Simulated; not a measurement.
# (NaCl)1(CaS)3 [001] superlattice, started as rocksalt type: phonon inputs changed, part 2 of 2

Aim: a phonon run on (NaCl)1(CaS)3 [001] superlattice, started as rocksalt type at the usual settings, then tests of other inputs against it.

DFT LDA, scalar-relativistic, plane waves, PAW.

So far. Step 2 (Modes at Γ): Before it was imposed, the acoustic sum rule was missed by 6.5e-5 eV/Å² and the charge sum rule by 0.014 e. Small misses are needed for a sound result but don't prove that mesh and cutoff are converged. The lowest optical mode is real, 79.1 cm⁻¹.

The structure was built from a prototype and need not be the compound's stable phase.

## (4) Test: spin polarisation on

The change under test: spin polarisation on. A non-magnetic cell should fall back to the same result. Against the base run the input also has no field response, no Raman tensors and Gaussian smearing of 0.05 eV.

input.yaml reads:

```yaml
crystal:
  lattice:
    - [2.7714211837, 2.7714211837, 0.0]
    - [-2.7714211837, 2.7714211837, 0.0]
    - [0.0, 0.0, 11.1126320627]
  atoms:
    - { symbol: Ca, position: [0.5, 0.5, 0.2515883554], spin: 1.0 }
    - { symbol: Ca, position: [0.0, 0.0, 0.5] }
    - { symbol: Ca, position: [0.5, 0.5, 0.7484116446] }
    - { symbol: Cl, position: [0.5, 0.5, 0.0] }
    - { symbol: Na, position: [0.0, 0.0, 0.0] }
    - { symbol: S, position: [0.0, 0.0, 0.2487923052] }
    - { symbol: S, position: [0.5, 0.5, 0.5] }
    - { symbol: S, position: [0.0, 0.0, 0.7512076948] }
kpoints:
  mp_grid: { grid: [8, 8, 2] }
hamiltonian:
  xc: lda
scf:
  occupations: { method: gaussian, width: 0.05 }
output:
  eigenvalues: true
  populations: true
magnetization:
  spin_polarized: true
phonons:
  method: dfpt
```

Command:

```sh
dft run input.yaml --threads 8 --pin off --max-ram 14336MiB --backend cpu --events-out ev --progress --plain --runs-dir out
```

Numbers of over 12 decimals in the logs are rounded to 6 here.

Log:

```text
[...]
Crystal: 8 atoms, lattice volume = 170.707 Å³
Basis set: ecut = 420 eV, 3341 PW (Γ), exchange–correlation on 54×54×150 points (8 copies of the dense FFT grid, shifted against one another)
Bands: 41, of which v1, the nominal top of the filled ones, is band 32 counted from 1 (31 counted from 0)
Symmetry: 8 space group operations
[...]
k-points: 30 of 128
[...]
Starting moments: Σ|m| = 1 μB on 1 of 8 sites
[...]
SCF 1 converged in 13 iterations: F = -10454.235878 eV  dr2 = 4.09e-9
[...]
Bands: 40, of which v1, the nominal top of the filled ones, is band 32 counted from 1 (31 counted from 0)
Symmetry: 16 space group operations
k-points: 42 of 128 (irreducible under 2 space group operations, time reversal used)
[...]
Stability of the state it starts from, as read at its close in the collinear treatment: not read negative (Ritz values of 1 − χ₀K, real part plus size of imaginary part, from 0.99 to 1.1, by its mixing steps under the symmetry group of the SCF that read it); its run was given moments
iter 1 solved again at ethr=7.74e-7 eV; its pass at ethr=3.10e-3 eV (dr2=4.95e-4 eV) is discarded
SCF iter   1: F=—  HF=-10454.235880 eV  |F-HF|=—  |Δ(HF+E_count)|=         —  Δρ=1.29e-6 (↑1.29e-6 ↓1.29e-6)  dr2=1.57e-8  dr2_m=0.00e0  M=0.000 μB ∫|m|=0.000 μB  β_m=0.30  ethr=7.74e-7  ⟨swp⟩=2.9  Hψ=13467  notcnv=0
eigensolver tolerance schedule: the retry pair's looser diagonalisation over-reported the residual by 31644.26 of it (diagonalisation noise at an unbounded share of the residual, at the tolerance the schedule requests for it); recorded, not acted on — ethr = c·dr2/N_el stays at c = 1.0e-1
[...]
spin=Collinear: Resta preconditioning applied to the charge; magnetization (m = ρ↑ − ρ↓) channel mixes plain (no charge-response kernel on spin).
SCF iter   2: F=—  HF=-10454.235878 eV  |F-HF|=—  |Δ(HF+E_count)|=   2.77e-6  Δρ=8.21e-7 (↑8.21e-7 ↓8.21e-7)  dr2=6.90e-9  dr2_m=0.00e0  M=0.000 μB ∫|m|=0.000 μB  β_m=0.26  ethr=2.45e-11  ⟨swp⟩=3.6  Hψ=3601  notcnv=0
[...]
SCF iter   8: F=-10454.235878 eV  HF=-10454.235878 eV  |F-HF|=3.64e-12  |Δ(HF+E_count)|=  1.46e-11  Δρ=1.97e-8 (↑1.97e-8 ↓1.97e-8)  dr2=3.76e-12  dr2_m=0.00e0  M=0.000 μB ∫|m|=0.000 μB  ethr=1.00e-12  ⟨swp⟩=5.9  Hψ=7610  notcnv=0
SCF 2 converged in 8 iterations: F = -10454.235878 eV  dr2 = 3.76e-12
[...]
SCF converged after 8 iterations
Magnetization: 0.0000 μB (32.0000 up, 32.0000 down)
Absolute magnetization: 0.0000 μB (∫|ρ↑−ρ↓|)
[...]
Per-site moments (μB) at R_I (Å): [(0.0, 1.138709), (0.0, 1.143211), (0.0, 1.138709), (0.0, 1.143211), (0.0, 1.140454), (0.0, 1.140454), (0.0, 1.138709), (0.0, 1.140454)]
Free energy (F): -10454.235878 eV
[...]
Internal energy: -10454.235878 eV  (E = F + TS)
E sigma→0 (E₀):  -10454.235878 eV
Fermi energy:    6.843947 eV
[...]
--- Band table (eV; the first three rows and the last of 84) ---
  k-point 0 ↑: bands = [... 28 lower, 5.4019, 5.4326, 5.7347, 5.7347, 7.9524, 8.5854, 9.2739, 9.5009, ... 4 higher]
  k-point 1 ↑: bands = [... 28 lower, 5.4491, 5.4491, 5.6866, 5.6866, 7.9800, 8.5020, 9.3521, 10.1612, ... 4 higher]
  k-point 2 ↑: bands = [... 28 lower, 5.2177, 5.2604, 5.3654, 5.5374, 8.4108, 8.9825, 9.5952, 9.7971, ... 4 higher]
  k-point 41 ↓: bands = [... 28 lower, 4.5797, 4.5889, 4.5889, 4.8520, 8.5461, 8.5461, 9.5719, 9.5719, ... 4 higher]
[...]
ASR residual: 6.378e-5 → 0.000e0 eV/Å²; symmetrization residual: 1.118e-5 eV/Å²
[...]
non-analytic LO–TO correction: not included (Born effective charges unavailable; polar crystals: no LO–TO splitting at Γ)
--- Löwdin populations: 8 sites ---
  site symbol       q [e]    m [muB]
     0     Ca      8.4226     0.0000
     1     Ca      8.4412     0.0000
     2     Ca      8.4226     0.0000
     3     Cl      7.6397     0.0000
     4     Na      8.3668     0.0000
     5      S      7.2499     0.0000
     6      S      7.2564     0.0000
     7      S      7.2499     0.0000
  spilling = 0.014857 (of n_electrons = 64.000000)
```

Wall time 1.7 min (8 threads of Arm Neoverse V2, shared host); peak memory 1.9 GiB; 12 min of CPU time.

This step gave:

- gap by spin: 2.218, 2.218 eV
- sum-rule residual before enforcement: 6.38e-5 eV/Å²
- lowest optical zone-centre mode: 79.05 cm⁻¹

Without the LO-TO term. Patterns of degenerate modes are one choice out of their space. Modes at Γ, with each element's share of the kinetic energy:

```csv
mode,frequency (cm⁻¹),symmetry,Ca %,Cl %,Na %,S %
1,0.0,acoustic,44,13,8,35
2,0.0,acoustic,44,13,8,35
3,0.0,acoustic,44,13,8,35
4,79.0,Eu,16,42,31,11
5,79.0,Eu,16,42,31,11
6,81.1,Eg,58,0,0,42
7,81.1,Eg,58,0,0,42
8,114.3,Eu,56,3,3,39
9,114.3,Eu,56,3,3,39
10,171.3,A2u,43,23,15,19
11,177.7,A1g,58,0,0,42
12,179.1,Eu,0,42,58,0
13,179.1,Eu,0,42,58,0
14,180.5,A2u,24,30,34,12
15,215.2,A2u,29,20,33,18
16,247.3,Eu,43,0,0,57
17,247.3,Eu,43,0,0,57
18,248.8,Eg,42,0,0,58
19,248.8,Eg,42,0,0,58
20,252.2,A2u,35,10,5,50
21,255.5,Eu,42,0,0,58
22,255.5,Eu,42,0,0,58
23,270.4,A1g,42,0,0,58
24,281.7,A2u,25,4,5,66
```

With spin polarisation on the modes at Γ move by less than 0.1 cm⁻¹.

## (5) Outcome

```
highest optical mode at the zone centre (no LO-TO term), base                 : 282 cm⁻¹
lowest optical zone-centre mode, base                                         : 79.1 cm⁻¹
highest optical mode at the zone centre (no LO-TO term), spin polarisation on : 282 cm⁻¹
lowest optical zone-centre mode, spin polarisation on                         : 79.0 cm⁻¹
```

**Reading.** With a path without a q mesh the run was refused at the start: a path without a q mesh. With spin polarisation on the modes at Γ move by less than 0.1 cm⁻¹. With the field response the log warns that the k mesh is coarse for the force constants too, so the frequencies may not be converged. The starting cell was built on a prototype and not taken from a measurement, so the phase need not exist. These are harmonic frequencies at zero temperature: anharmonic shifts, linewidths and thermal expansion are left out.

[Logs are printed without paths, hosts, clocks, repeated set-up lines and the standing remarks that a program may print on its own settings, such as how far it seeks lower states.]

[Hosts, paths, dates, database ids (printed as entryN), source tags and the programs' standing remarks are cut or masked in the printed files.]
